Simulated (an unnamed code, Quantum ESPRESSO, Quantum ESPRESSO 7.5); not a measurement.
# Nb(110), 4 layers, one monolayer of N on longbridge sites against a metal electrode

How does the Fermi level of Nb(110), 4 layers, one monolayer of N on longbridge sites move as charge is added against a counter-electrode?

Program: Quantum ESPRESSO 7.5. Level of theory: plane-wave DFT, PBE, GBRV ultrasoft pseudopotentials (geometry by the unnamed code with PAW datasets; geometry under PBE). Results are calculated unless marked as measured.

## Step 1: Starting point

The cell holds 5 atoms: 4 Nb and 1 N. Its edges and angles: a = 2.858 Å, b = 2.858 Å, c = 25.000 Å, α = 90.0°, β = 90.0°, γ = 70.5°. It derives from Nb. Vacuum lies along c.

This run has no spin polarisation although its electron count is odd. A spin-polarised state was not tried and may lie lower.

## Step 2: Relaxation with the unnamed code

A relaxation in the unnamed code fixes the structure of this slab for the runs on it.

File input.yaml:

```yaml
crystal:
  lattice:
    - [2.3334523779, -1.65, 0.0]
    - [2.3334523779, 1.65, 0.0]
    - [0.0, 0.0, 25.0003571337]
  atoms:
    - { symbol: Nb, position: [0.0, 0.0, 0.311995543] }
    - { symbol: Nb, position: [0.5, 0.5, 0.4053323048] }
    - { symbol: Nb, position: [0.0, 0.0, 0.4986690666] }
    - { symbol: Nb, position: [0.5, 0.5, 0.5920058283] }
    - { symbol: "N", position: [0.0, 0.0, 0.6589376743] }
kpoints:
  mp_grid: { grid: [10, 10, 1] }
hamiltonian:
  xc: pbe
scf:
  occupations: { method: fermi_dirac, width: 0.1 }
  convergence: { dr2_threshold: 1.0e-08 }
efield:
  axis: 3
  dipole_correction: true
  ramp_position: 0.97
  ramp_width: 0.04
relax:
  f_tol: 0.01
  constraints: [{ sites: [0, 1] }]
output:
  write_potential: true
  write_density: true
  volumetric_format: npy
```

The run is started by

```console
$ dft run input.yaml --threads 2 --pin off --max-ram 4096MiB --backend cpu --events-out ev --progress --plain --runs-dir out
```

Numbers of over 12 decimals in the logs are rounded to 6 here.

The log of the run:

```text
Engine: dft, aarch64-unknown-linux-gnu
Pseudopotentials: kind: paw
Pseudopotential: Nb, paw, valence charge 13, recommended cutoff 420 eV (normal), Nb.paw
Pseudopotential: N, paw, valence charge 5, recommended cutoff 420 eV (normal), N.paw
Functional definition: PBE
  parameter kappa = 0.804
  parameter beta = 0.066725
  exchange = pbe_x(kappa = kappa, mu = beta*pi^2/3)
  correlation = pbe_c(beta = beta)
Crystal: 5 atoms, lattice volume = 192.513 Å³
Basis set: ecut = 420 eV, 3769 PW (Γ), exchange–correlation on 40×40×360 points (8 copies of the dense FFT grid, shifted against one another)
Bands: 35, of which v1, the nominal top of the filled ones, is band 29 counted from 1 (28 counted from 0)
Symmetry: 4 space group operations
Space group: Cmm2 (ITA 35), of the structure as read, at distance tolerance 5.8e-5 Å
k-points: 31 of 100
Non-local potential: Nb, projectors of the file, l = 0: 3, l = 1: 2, l = 2: 2, l = 3: 1
Non-local potential: N, projectors of the file, l = 0: 2, l = 1: 2, l = 2: 1
PAW form: soft (Blöchl's): semilocal exchange-correlation on the pseudo side does not see the compensation charge
PAW one-centre angular grid: Nb, 590 points (default); XC on 64 Gauss nodes
PAW one-centre angular grid: N, 110 points (default); XC on 64 Gauss nodes
Initial density: superposition of atomic densities (neutral atoms: chi_scale 0, normalization atom), corrected by the library's trained network
Initial wavefunctions: pseudopotential atomic-orbital guess
Functional: x = pbe(κ = 0.804, μ = 0.219515), c = pbe(β = 0.066725)
SCF iter   1: F=—  HF=-18590.146057 eV  |F-HF|=—  |Δ(HF+E_count)|=         —  Δρ=1.28e-2  dr2=4.93e0  ethr=1.77e-3  p=-0.139 e·Å  D=-1.30e-1 V/Å  ΔV_dip=3.26 eV  dr2_dipole=2.92e-1  V_vac-E_F(+/−)=8.21/4.95 eV  ⟨swp⟩=8.2  Hψ=5487  notcnv=0
efield: sawtooth ramp at fractional position 0.9700 (set: `efield.ramp_position`, or a place that a band, a saddle search or an elastic batch's reference lends), width 0.0400; the density the first Hamiltonian is built on has a dipole p = -0.139 e·Å; the dipole correction subtracts the counter field D = -1.30e-1 V/Å, which shifts the + side's vacuum level by +3.26 eV against the − side's; the planar-averaged density in the ramp window peaks in size at 3.4e-5 e/Å³
preconditioner: auto → LDOS  [metal: Δε(μ)=0.025 eV  Ē_g=4.359 eV  σ=0.100 eV  W_gap=0.06  n_scr=16 (ndim 8)  ℏωp=13.4 eV  f_vac=0.518  D(μ)=5.12/eV (n_scr^D=16)  β→1.0]
SCF iter   2: F=—  HF=-18590.034653 eV  |F-HF|=—  |Δ(HF+E_count)|=   1.11e-1  Δρ=5.89e-3  dr2=2.00e-1  ethr=1.77e-3  p=-0.133 e·Å  D=-1.25e-1 V/Å  ΔV_dip=3.11 eV  dr2_dipole=2.89e-3  V_vac-E_F(+/−)=7.70/4.58 eV  ⟨swp⟩=2.0  Hψ=1452  notcnv=0
SCF iter   3: F=—  HF=-18590.028271 eV  |F-HF|=—  |Δ(HF+E_count)|=   6.38e-3  Δρ=2.38e-3  dr2=3.85e-2  ethr=3.50e-4  p=-0.136 e·Å  D=-1.28e-1 V/Å  ΔV_dip=3.20 eV  dr2_dipole=4.95e-5  V_vac-E_F(+/−)=7.79/4.58 eV  ⟨swp⟩=2.1  Hψ=1407  notcnv=0
SCF iter   4: F=—  HF=-18590.026312 eV  |F-HF|=—  |Δ(HF+E_count)|=   1.96e-3  Δρ=3.27e-4  dr2=9.09e-4  ethr=6.75e-5  p=-0.136 e·Å  D=-1.28e-1 V/Å  ΔV_dip=3.19 eV  dr2_dipole=2.54e-5  V_vac-E_F(+/−)=7.77/4.57 eV  ⟨swp⟩=1.9  Hψ=1243  notcnv=0
SCF iter   5: F=—  HF=-18590.026283 eV  |F-HF|=—  |Δ(HF+E_count)|=   2.87e-5  Δρ=8.22e-5  dr2=1.19e-5  ethr=1.59e-6  p=-0.136 e·Å  D=-1.28e-1 V/Å  ΔV_dip=3.20 eV  dr2_dipole=9.40e-7  V_vac-E_F(+/−)=7.76/4.56 eV  ⟨swp⟩=2.2  Hψ=1497  notcnv=0
SCF iter   6: F=—  HF=-18590.026295 eV  |F-HF|=—  |Δ(HF+E_count)|=   1.21e-5  Δρ=2.60e-5  dr2=1.73e-6  ethr=2.08e-8  p=-0.136 e·Å  D=-1.28e-1 V/Å  ΔV_dip=3.20 eV  dr2_dipole=4.65e-7  V_vac-E_F(+/−)=7.76/4.56 eV  ⟨swp⟩=3.6  Hψ=2461  notcnv=0
SCF iter   7: F=—  HF=-18590.026135 eV  |F-HF|=—  |Δ(HF+E_count)|=   1.60e-4  Δρ=1.08e-5  dr2=3.38e-7  ethr=3.04e-9  p=-0.136 e·Å  D=-1.28e-1 V/Å  ΔV_dip=3.20 eV  dr2_dipole=1.11e-8  V_vac-E_F(+/−)=7.76/4.56 eV  ⟨swp⟩=2.5  Hψ=1843  notcnv=0
SCF iter   8: F=—  HF=-18590.026136 eV  |F-HF|=—  |Δ(HF+E_count)|=   1.25e-7  Δρ=3.05e-6  dr2=1.74e-8  ethr=5.92e-10  p=-0.136 e·Å  D=-1.28e-1 V/Å  ΔV_dip=3.20 eV  dr2_dipole=8.92e-10  V_vac-E_F(+/−)=7.76/4.56 eV  ⟨swp⟩=3.2  Hψ=2235  notcnv=0
SCF iter   9: F=-18590.026136 eV  HF=-18590.026136 eV  |F-HF|=5.61e-9  |Δ(HF+E_count)|=   3.25e-8  Δρ=1.17e-6  dr2=3.89e-9  ethr=1.75e-11  p=-0.136 e·Å  D=-1.28e-1 V/Å  ΔV_dip=3.20 eV  dr2_dipole=1.92e-10  V_vac-E_F(+/−)=7.76/4.56 eV  ⟨swp⟩=10.5  Hψ=7923  notcnv=0
SCF 1 converged in 9 iterations: F = -18590.026136 eV  dr2 = 3.89e-9
  greatest PAW one-centre occupation: 0.998 electrons in one spin orbital (limit 2), on the Nb atom at site 1 (counted from 0), in its partial waves of l = 0
relax step   1: F+E_penalty+E_count = -18590.02613561 eV  Δ(F+E_penalty+E_count) = +0.000e0 eV  max|allowed force component| = 4.784e0 eV/Å  Δτ_max = 0.0000 Å  (9 SCF iters, accepted)
Initial density: handed on by an earlier stage of this run
Initial wavefunctions: those handed on with the density
SCF iter   1: F=—  HF=-18591.995281 eV  |F-HF|=—  |Δ(HF+E_count)|=         —  Δρ=3.14e-2  dr2=4.45e0  ethr=3.10e-3  p=-0.136 e·Å  D=-1.28e-1 V/Å  ΔV_dip=3.20 eV  dr2_dipole=2.00e-2  V_vac-E_F(+/−)=7.69/4.49 eV  ⟨swp⟩=6.9  Hψ=3603  notcnv=0
efield: sawtooth ramp at fractional position 0.9700 (set: `efield.ramp_position`, or a place that a band, a saddle search or an elastic batch's reference lends), width 0.0400; the density the first Hamiltonian is built on has a dipole p = -0.136 e·Å; the dipole correction subtracts the counter field D = -1.28e-1 V/Å, which shifts the + side's vacuum level by +3.20 eV against the − side's; the planar-averaged density in the ramp window peaks in size at 1.6e-6 e/Å³
preconditioner: auto → LDOS  [metal: Δε(μ)=0.003 eV  Ē_g=4.727 eV  σ=0.100 eV  W_gap=0.01  n_scr=16 (ndim 8)  ℏωp=13.4 eV  f_vac=0.523  D(μ)=5.25/eV (n_scr^D=16)  β→1.0]
SCF iter   2: F=—  HF=-18591.768541 eV  |F-HF|=—  |Δ(HF+E_count)|=   2.27e-1  Δρ=1.93e-2  dr2=1.17e0  ethr=3.10e-3  p=-0.109 e·Å  D=-1.02e-1 V/Å  ΔV_dip=2.56 eV  dr2_dipole=1.43e-1  V_vac-E_F(+/−)=7.12/4.56 eV  ⟨swp⟩=2.2  Hψ=1927  notcnv=0
SCF iter   3: F=—  HF=-18591.655566 eV  |F-HF|=—  |Δ(HF+E_count)|=   1.13e-1  Δρ=2.23e-3  dr2=2.05e-2  ethr=2.05e-3  p=-0.113 e·Å  D=-1.06e-1 V/Å  ΔV_dip=2.66 eV  dr2_dipole=2.27e-3  V_vac-E_F(+/−)=7.22/4.57 eV  ⟨swp⟩=2.2  Hψ=1705  notcnv=0
SCF iter   4: F=—  HF=-18591.652683 eV  |F-HF|=—  |Δ(HF+E_count)|=   2.88e-3  Δρ=7.85e-4  dr2=1.58e-3  ethr=3.59e-5  p=-0.111 e·Å  D=-1.04e-1 V/Å  ΔV_dip=2.61 eV  dr2_dipole=1.04e-4  V_vac-E_F(+/−)=7.18/4.57 eV  ⟨swp⟩=2.9  Hψ=1838  notcnv=0
[...]
SCF iter   5: F=—  HF=-18592.224139 eV  |F-HF|=—  |Δ(HF+E_count)|=   1.49e-5  Δρ=1.29e-4  dr2=7.00e-5  ethr=1.06e-6  p=-0.066 e·Å  D=-6.22e-2 V/Å  ΔV_dip=1.55 eV  dr2_dipole=1.35e-5  V_vac-E_F(+/−)=6.10/4.54 eV  ⟨swp⟩=2.3  Hψ=1657  notcnv=0
SCF iter   6: F=—  HF=-18592.224152 eV  |F-HF|=—  |Δ(HF+E_count)|=   1.29e-5  Δρ=2.52e-5  dr2=1.05e-6  ethr=1.23e-7  p=-0.066 e·Å  D=-6.23e-2 V/Å  ΔV_dip=1.56 eV  dr2_dipole=3.55e-9  V_vac-E_F(+/−)=6.10/4.54 eV  ⟨swp⟩=2.1  Hψ=1518  notcnv=0
SCF iter   7: F=—  HF=-18592.223997 eV  |F-HF|=—  |Δ(HF+E_count)|=   1.54e-4  Δρ=8.15e-6  dr2=1.25e-7  ethr=1.84e-9  p=-0.066 e·Å  D=-6.23e-2 V/Å  ΔV_dip=1.56 eV  dr2_dipole=8.26e-9  V_vac-E_F(+/−)=6.10/4.54 eV  ⟨swp⟩=3.0  Hψ=2245  notcnv=0
SCF iter   8: F=—  HF=-18592.223998 eV  |F-HF|=—  |Δ(HF+E_count)|=   1.53e-7  Δρ=2.89e-6  dr2=3.17e-8  ethr=2.19e-10  p=-0.066 e·Å  D=-6.24e-2 V/Å  ΔV_dip=1.56 eV  dr2_dipole=2.84e-11  V_vac-E_F(+/−)=6.10/4.54 eV  ⟨swp⟩=2.7  Hψ=1916  notcnv=0
SCF iter   9: F=-18592.223998 eV  HF=-18592.223998 eV  |F-HF|=8.16e-9  |Δ(HF+E_count)|=   2.01e-8  Δρ=9.58e-7  dr2=3.84e-9  ethr=1.75e-11  p=-0.066 e·Å  D=-6.24e-2 V/Å  ΔV_dip=1.56 eV  dr2_dipole=1.01e-10  V_vac-E_F(+/−)=6.10/4.54 eV  ⟨swp⟩=10.1  Hψ=7766  notcnv=0
SCF 3 converged in 9 iterations: F = -18592.223998 eV  dr2 = 3.84e-9
relax step   3: F+E_penalty+E_count = -18592.22399755 eV  Δ(F+E_penalty+E_count) = -5.716e-1 eV  max|allowed force component| = 5.746e-1 eV/Å  Δτ_max = 0.1947 Å  (9 SCF iters, accepted)
[...]
relax step   4: F+E_penalty+E_count = -18592.22997829 eV  Δ(F+E_penalty+E_count) = -5.981e-3 eV  max|allowed force component| = 6.437e-1 eV/Å  Δτ_max = 0.1902 Å  (8 SCF iters, accepted)
[...]
relax step   5: F+E_penalty+E_count = -18592.25177693 eV  Δ(F+E_penalty+E_count) = -2.180e-2 eV  max|allowed force component| = 1.317e-1 eV/Å  Δτ_max = 0.0451 Å  (8 SCF iters, accepted)
[...]
relax step   6: F+E_penalty+E_count = -18592.25309797 eV  Δ(F+E_penalty+E_count) = -1.321e-3 eV  max|allowed force component| = 2.285e-2 eV/Å  Δτ_max = 0.0268 Å  (8 SCF iters, accepted)
SCF iter   1: F=—  HF=-18592.253345 eV  |F-HF|=—  |Δ(HF+E_count)|=         —  Δρ=4.30e-4  dr2=5.94e-4  ethr=1.89e-5  p=-0.070 e·Å  D=-6.58e-2 V/Å  ΔV_dip=1.65 eV  dr2_dipole=5.45e-7  V_vac-E_F(+/−)=6.21/4.56 eV  ⟨swp⟩=2.0  Hψ=1954  notcnv=0
efield: sawtooth ramp at fractional position 0.9700 (set: `efield.ramp_position`, or a place that a band, a saddle search or an elastic batch's reference lends), width 0.0400; the density the first Hamiltonian is built on has a dipole p = -0.070 e·Å; the dipole correction subtracts the counter field D = -6.58e-2 V/Å, which shifts the + side's vacuum level by +1.65 eV against the − side's; the planar-averaged density in the ramp window peaks in size at 1.1e-6 e/Å³
preconditioner: auto → LDOS  [metal: Δε(μ)=0.021 eV  Ē_g=4.923 eV  σ=0.100 eV  W_gap=0.05  n_scr=16 (ndim 8)  ℏωp=13.4 eV  f_vac=0.535  D(μ)=5.17/eV (n_scr^D=16)  β→1.0]
SCF iter   2: F=—  HF=-18592.253297 eV  |F-HF|=—  |Δ(HF+E_count)|=   4.81e-5  Δρ=1.62e-4  dr2=1.83e-4  ethr=1.04e-6  p=-0.071 e·Å  D=-6.64e-2 V/Å  ΔV_dip=1.66 eV  dr2_dipole=3.72e-5  V_vac-E_F(+/−)=6.23/4.56 eV  ⟨swp⟩=2.4  Hψ=1727  notcnv=0
SCF iter   3: F=—  HF=-18592.253280 eV  |F-HF|=—  |Δ(HF+E_count)|=   1.63e-5  Δρ=4.59e-5  dr2=9.11e-6  ethr=3.22e-7  p=-0.070 e·Å  D=-6.62e-2 V/Å  ΔV_dip=1.65 eV  dr2_dipole=1.20e-6  V_vac-E_F(+/−)=6.22/4.56 eV  ⟨swp⟩=2.1  Hψ=1503  notcnv=0
SCF iter   4: F=—  HF=-18592.253135 eV  |F-HF|=—  |Δ(HF+E_count)|=   1.46e-4  Δρ=2.28e-5  dr2=2.11e-6  ethr=1.60e-8  p=-0.070 e·Å  D=-6.63e-2 V/Å  ΔV_dip=1.66 eV  dr2_dipole=1.76e-7  V_vac-E_F(+/−)=6.22/4.56 eV  ⟨swp⟩=3.2  Hψ=1992  notcnv=0
SCF iter   5: F=—  HF=-18592.253135 eV  |F-HF|=—  |Δ(HF+E_count)|=   9.96e-8  Δρ=4.12e-6  dr2=6.61e-8  ethr=3.70e-9  p=-0.070 e·Å  D=-6.62e-2 V/Å  ΔV_dip=1.66 eV  dr2_dipole=7.30e-9  V_vac-E_F(+/−)=6.22/4.56 eV  ⟨swp⟩=2.0  Hψ=1461  notcnv=0
SCF iter   6: F=-18592.253135 eV  HF=-18592.253135 eV  |F-HF|=1.40e-8  |Δ(HF+E_count)|=   4.03e-8  Δρ=9.80e-7  dr2=2.05e-9  ethr=1.75e-11  p=-0.070 e·Å  D=-6.62e-2 V/Å  ΔV_dip=1.66 eV  dr2_dipole=4.08e-11  V_vac-E_F(+/−)=6.22/4.56 eV  ⟨swp⟩=11.0  Hψ=8414  notcnv=0
SCF 7 converged in 6 iterations: F = -18592.253135 eV  dr2 = 2.05e-9
relax step   7: F+E_penalty+E_count = -18592.25313483 eV  Δ(F+E_penalty+E_count) = -3.686e-5 eV  max|allowed force component| = 7.785e-3 eV/Å  Δτ_max = 0.0062 Å  (6 SCF iters, accepted)
NSCF: frozen V_eff on 31 k-points
the band table was solved once a step of the walk had ended and its energy, with any forces and stress, was formed, with the checks that follow a solve (5100 applications of the Hamiltonian). They found nothing against the state; the energy, forces and stress were not computed again (output.eigenvalues in the input reference)
WARN: The output density's exchange-correlation potential varies sharply where the density is thin. Do not read a vacuum level from v_tot or v_xc, or from such a field of the output density. On a cell that repeats whose density bears no net charge and no dipole along the vacuum's axis use v_es (v_loc + v_h of the components); under efield.dipole_correction with no amplitude use v_es + v_field, which holds any externa [...]
SCF converged after 6 iterations
Free energy (F): -18592.253135 eV
Harris-Foulkes:  -18592.253135 eV  (|F-HF|=1.40e-8)
Internal energy: -18592.086648 eV  (E = F + TS)
E sigma→0 (E₀):  -18592.169891 eV
Entropy (-TS):   -0.166487 eV (-33.297 meV/atom)
Fermi energy:    3.904623 eV
Dipole field:    D = -0.066225 V/Å  (p = -0.070456 e·Å, saw-weighted, corrected)
Work function:   Φ+ = 6.2189 eV   Φ− = 4.5632 eV
Levels:          The Fermi level and band energies are counted from a zero that moves with the ramp; work functions are not
--- Per-component energies (eV) ---
  E_band       = -1029.435843
  E_kinetic    = 1707.917190
  E_local      = -60233.427699  (includes V_loc(G=0)·N_el)
  E_nonlocal   = 525.452216
  E_hartree    = 29173.991611
  E_xc         = -761.019375
  E_vxc        = -926.397500  (∫ρ·V_xc dr)
  E_paw        = -12420.354254  (= ΣΔE_a)
  E_vpaw       = -449.045275  (= ΣTr[D̂ρ^β])
  E_aug_tail   = 0.000121  (compensation charges beyond the density's cutoff)
  E_efield     = 0.002333  (sawtooth field / dipole correction)
  E_vefield    = -1.918308  (∫n·V_field dr)
  E_ewald      = 23415.351211
  E_smearing   = -0.166487  (= −TS)
  E_closure    = -0.000000  (closes the sum)
  Σ components = -18592.253135   (vs F -18592.253135, Δ=0.00e0)
--- Forces (eV/Å), atoms counted from 1 ---
  atom   1  Nb     0.00000000     0.00000000     0.24330095
  atom   2  Nb     0.00000000     0.00000000    -0.24244658
  atom   3  Nb     0.00000000     0.00000000     0.00073846
  atom   4  Nb     0.00000000     0.00000000     0.00617683
  atom   5  N      0.00000000     0.00000000    -0.00778494
  max |Σ_I F_I| component: 1.53e-5 eV/Å
--- Band table (eV; the first three rows and the last of 31) ---
  k-point 0: bands = [... 25 lower, 3.0525, 3.0823, 3.5328, 3.8358, 3.9057, 4.1527, 4.7546, 5.1887, ... 2 higher]
  k-point 1: bands = [... 25 lower, 3.0020, 3.3764, 3.4684, 3.8257, 4.1269, 4.4325, 4.6834, 4.9159, ... 2 higher]
  k-point 2: bands = [... 25 lower, 3.0629, 3.2044, 3.4350, 3.8137, 3.8776, 4.8509, 4.9979, 5.3719, ... 2 higher]
  k-point 30: bands = [... 25 lower, 2.7912, 3.6574, 4.6426, 4.9211, 6.0187, 6.1453, 6.3879, 7.2363, ... 2 higher]
--- Relaxed structure (7 steps of the walk, 7 accepted, 0 SCFs on fresh bases) ---
  F+E_penalty+E_count = -18592.25313483 eV   max|allowed force component| = 7.785e-3 eV/Å
  atoms:
    - { symbol: Nb, position: [0.0, 0.0, 0.311995543] }
    - { symbol: Nb, position: [0.5, 0.5, 0.4053323048] }
    - { symbol: Nb, position: [0.0, 0.0, 0.497958] }
    - { symbol: Nb, position: [0.5, 0.5, 0.598581] }
    - { symbol: N, position: [0.0, 0.0, 0.637655] }
```

It took 1.7 min on 2 threads of Arm Neoverse N1, shared host; peak memory 0.49 GiB; 3.4 min of CPU time.

Step by step:

```tsv
step	energy less that of the first step (eV)	largest force component (eV/Å)
1	0.0000	4.7844
2	-1.6262	3.4462
3	-2.1979	0.5746
4	-2.2038	0.6437
5	-2.2256	0.1317
6	-2.2270	0.0228
7	-2.2270	0.0078
```

Forces are held to the 4 operations that the run works with; a distortion that breaks them can't arise in this run.

The atoms that moved most (Å):

```tsv
atom	dx	dy	dz	length
N5	0.000	0.000	-0.532	0.532
Nb4	0.000	0.000	0.164	0.164
Nb3	0.000	0.000	-0.018	0.018
```

Final coordinates:

```xyz
5
Lattice="2.3335 -1.6500 0.0000 2.3335 1.6500 0.0000 0.0000 0.0000 25.0004" Properties=species:S:1:pos:R:3
Nb    0.0000    0.0000    7.8000
Nb    2.3335    0.0000   10.1335
Nb    0.0000    0.0000   12.4491
Nb    2.3335    0.0000   14.9647
N     0.0000    0.0000   15.9416
```

The relaxation lowers the energy by 445 meV an atom. Held were the atoms numbered 1 and 2; the forces quoted are those on the free ones.

Read from the output:

```
free energy                     : -18592.2531 eV
energy at zero smearing         : -18592.1699 eV
smearing term TS                : 0.1665 eV
Fermi energy                    : 3.905 eV
symmetry operations             : 4
work function of the upper face : 6.219 eV
work function of the lower face : 4.563 eV
dipole along the normal         : -0.07046 e·Å
```

[end of part 1 of 6]

[Logs are printed without paths, hosts, clocks, repeated set-up lines and the standing remarks that a program may print on its own settings, such as how far it seeks lower states.]

[Hosts, paths, dates, database ids (printed as entryN), source tags and the programs' standing remarks are cut or masked in the printed files.]

[Maps of the electrostatic potential energy from the unnamed code leave out the sawtooth potential of an applied field or a dipole correction, so their vacuum need not be flat; planar profiles and work functions include it.]
